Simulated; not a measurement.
# Stack of 1T-BiTeI under honeycomb PbTe, shifted by two thirds of the diagonal in a perpendicular field, part 2 of 2

Aim: how the stack of 1T-BiTeI under honeycomb PbTe, shifted by two thirds of the diagonal screens a field along its normal, and what the field does to its bands. A positive field points along +c.

Plane-wave DFT, PBE-D3(BJ), built-in PAW (the session's first sound run).

So far, gap along the path (eV): step 3 (atoms held, field 0, PBE D3(BJ)) 1.30; step 6 (field 0.2 V/Å, PBE D3(BJ)) 1.36; step 7 (field -0.2 V/Å, PBE D3(BJ)) 1.11; step 8 (field 0.35 V/Å, PBE D3(BJ)) 1.28; step 10 (PBE spin-orbit, other threshold) 0.521.

## 11. With spin-orbit coupling, field 0.1 V/Å

The same in a field along the normal.

input.yaml

```yaml
crystal:
  lattice:
    - [4.2952363952, 0.0, 0.0]
    - [-2.1476181976, 3.7197838335, 0.0]
    - [0.0, 0.0, 27.486572033]
  atoms:
    - { symbol: I, position: [0.6666666667, 0.3333333333, 0.3274326092] }
    - { symbol: Bi, position: [0.0, 0.0, 0.4039311836] }
    - { symbol: Te, position: [0.3333333333, 0.6666666667, 0.4678770873] }
    - { symbol: Te, position: [0.3333333333, 0.6666666667, 0.6106256864] }
    - { symbol: Pb, position: [0.0, 0.0, 0.6725673908] }
kpoints:
  mp_grid: { grid: [12, 12, 1] }
  band_path: { path: [[0, 0, 0], [0.12, 0, 0]], npoints: 24 }
hamiltonian:
  xc: pbe
  pseudopotentials: { kind: paw_fr }
magnetization:
  noncollinear: true
  spin_orbit: true
scf:
  occupations: { method: fermi_dirac, width: 0.02585 }
  convergence: { dr2_threshold: 1.0e-09 }
efield:
  axis: 3
  dipole_correction: true
  ramp_position: 0.97
  ramp_width: 0.06
  amplitude: 0.1
output:
  write_potential: true
  write_density: true
  volumetric_format: npy
```

On the command line:

```bash
$ dft run input.yaml --threads 4 --pin off --max-ram 6144MiB --backend cpu --events-out ev --progress --plain --runs-dir out
```

Elapsed: 5 min, on 4 threads of Arm Neoverse N1, shared host; peak memory 3.8 GiB; 20 min of CPU time.

Numbers from this step:

```yaml
dipole_along_the_normal: 0.2465 e·Å
gap_along_the_path: 0.4739 eV
smallest_direct_gap_along_the_path: 0.4787 eV
gap_the_smaller_of_path_and_mesh: 0.4739 eV
```

The dipole is 0.247 e·Å, and the gap 0.474 eV.

## 12. Spin splitting near the zone centre

This step: plane-wave DFT, PBE, fully relativistic PAW with spin-orbit coupling; spin splitting near the zone centre.

Levels that meet at the zone centre are followed outwards; a split that grows in proportion to k gives the Rashba parameter as ΔE/2k.

Numbers from this step:

| Item | Value |
| --- | --- |
| largest split over 2k that stays linear in k | 1.335 eV Å |

Groups of levels that meet at the zone centre and whose split, tested at two k, grows in proportion to k or stays under 1 meV; groups that fail this test are left out. Spin splitting, by row:

```tsv
level at the first point (eV from the Fermi level)	states	split at k = 0.034 1/A (eV)	split over 2k (eV Å)
-0.2769	2	0.0202	0.299
0.2324	2	0.0902	1.335
0.767	2	0.0336	0.4973
1.792	2	0.0191	0.2827
2.428	2	0.072	1.066
```

## 13. Varying the input

This step: plane-wave DFT, PBE-D3(BJ), built-in PAW.

A run with a changed input: it repeats the earlier run at 0.1 V/Å with scf.occupations.method from fermi_dirac to tetrahedron_uncorrected, scf.occupations.width from 0.02585 removed and scf.initial_density.chi_scale to 0.1.

input.yaml, the sections that differ from step 11:

```yaml
kpoints:
  mp_grid: { grid: [12, 12, 1] }
  band_path:
    path: [[0, 0, 0], [0.5, 0, 0], [0.33333333, 0.33333333, 0], [0, 0, 0]]
    npoints: 16
hamiltonian:
  xc: pbe
  dispersion: d3bj
scf:
  occupations: { method: tetrahedron_uncorrected }
  convergence: { dr2_threshold: 1.0e-10 }
  initial_density: { chi_scale: 0.1 }
# crystal, efield, output: as in step 11
# magnetization: removed
```

Wall time 96 s (4 threads); peak memory 1.1 GiB.

This step gave:

```yaml
gap_on_the_k_mesh: 1.377 eV
dipole_along_the_normal: 0.2461 e·Å
gap_along_the_path: 1.366 eV
smallest_direct_gap_along_the_path: 1.443 eV
gap_the_smaller_of_path_and_mesh: 1.366 eV
```

Electronic bands along the path, in eV, zero at the Fermi level:

```tsv
point	band 36	band 37	band 38	band 39	band 40	band 41	band 42	band 43
Γ	-0.61	-0.28	-0.28	-0.07	1.38	1.50	2.04	2.04
halfway	-0.92	-0.83	-0.79	-0.35	1.56	2.02	2.64	2.94
M	-1.57	-1.38	-1.02	-0.95	1.74	2.13	2.53	2.85
halfway	-1.59	-1.47	-1.33	-0.78	2.04	2.47	2.80	2.91
K	-1.62	-1.49	-1.30	-0.92	1.78	2.48	2.77	3.30
halfway	-1.48	-1.25	-0.69	-0.25	2.00	2.22	2.69	2.98
Γ	-0.61	-0.28	-0.28	-0.07	1.38	1.50	2.04	2.04
```

```tsv
quantity	this run	earlier run	difference
dipole along the normal (e·Å)	0.2461	0.2461	-1.3e-7
gap along the path (eV)	1.366	1.366	0
smallest direct gap along the path (eV)	1.443	1.443	-2.2e-16
gap on the k-mesh (eV)	1.377	1.377	2.7e-7
```

Nothing in the table moves by 0.01 in its unit (for the dipole 0.5 % and 5e-5 e·Å). The run took 25 SCF cycles against 15.

On this path the gap is indirect, 1.37 eV, with the valence top between K and Γ and the conduction bottom at Γ. The least direct gap is 1.44 eV.

## 14. Varying the input: efield.ramp_width = 0.04

Another changed input: it repeats the earlier run at 0.1 V/Å with efield.ramp_width from 0.06 to 0.04.

input.yaml: that of step 13 with these lines changed.

```diff
@@ -20,5 +20,4 @@
 scf:
-  occupations: { method: tetrahedron_uncorrected }
+  occupations: { method: fermi_dirac, width: 0.02585 }
   convergence: { dr2_threshold: 1.0e-10 }
-  initial_density: { chi_scale: 0.1 }
 efield:
@@ -27,3 +26,3 @@
   ramp_position: 0.97
-  ramp_width: 0.06
+  ramp_width: 0.04
   amplitude: 0.1
```

Run time: 51 s. Hardware: 4 threads; peak memory 1.1 GiB.

Electronic bands along the path, in eV, zero at the Fermi level of the run, which the smearing sets inside the gap:

```tsv
point	band 36	band 37	band 38	band 39	band 40	band 41	band 42	band 43
Γ	-1.33	-1.00	-1.00	-0.79	0.66	0.78	1.32	1.32
halfway	-1.64	-1.55	-1.51	-1.07	0.84	1.30	1.92	2.22
M	-2.29	-2.10	-1.74	-1.67	1.02	1.41	1.81	2.13
halfway	-2.31	-2.19	-2.05	-1.50	1.32	1.75	2.08	2.19
K	-2.34	-2.21	-2.02	-1.64	1.06	1.76	2.05	2.58
halfway	-2.20	-1.97	-1.41	-0.97	1.28	1.50	1.97	2.26
Γ	-1.33	-1.00	-1.00	-0.79	0.66	0.78	1.32	1.32
```

```tsv
quantity	this run	earlier run	difference
dipole along the normal (e·Å)	0.2461	0.2461	-7.6e-7
gap along the path (eV)	1.366	1.366	0
smallest direct gap along the path (eV)	1.443	1.443	0
gap on the k-mesh (eV)	1.377	1.377	1.9e-7
```

Nothing in the table moves by 0.01 in its unit (for the dipole 0.5 % and 5e-5 e·Å).

## 15. Outcome

```
gap without field                                       : 1.30 eV
ionisation energy, upper face                           : 3.95 eV
electron affinity, upper face                           : 2.65 eV
step between the vacuum levels                          : -1.69 eV
equivalent conductor thickness, atoms held              : 11.0 Å
largest split over 2k that stays linear in k at 0.1 V/Å : 1.33 eV Å
```

In words: The induced dipole equals that of a perfect conductor 11.00 Å thick, while the outer atoms lie 9.49 Å apart; an out-of-plane ε follows only once a thickness t is chosen, by 1 − 1/ε = 11.00 Å / t. The two faces differ: the vacuum level above lies 1.69 eV lower than the one below. The gap goes from 1.30 eV to 1.28 eV at 0.35 V/Å. With the field reversed the gap is 1.11 eV at -0.2 V/Å. Semilocal functionals give gaps that are too small, and excitons are not included. The field series itself is without spin-orbit coupling.

[Logs are printed without paths, hosts, clocks, repeated set-up lines and the standing remarks that a program may print on its own settings, such as how far it seeks lower states.]

[Hosts, paths, dates, database ids (printed as entryN), source tags and the programs' standing remarks are cut or masked in the printed files.]

[Maps of the electrostatic potential energy from the program leave out the sawtooth potential of an applied field or a dipole correction, so their vacuum need not be flat; planar profiles and work functions include it.]
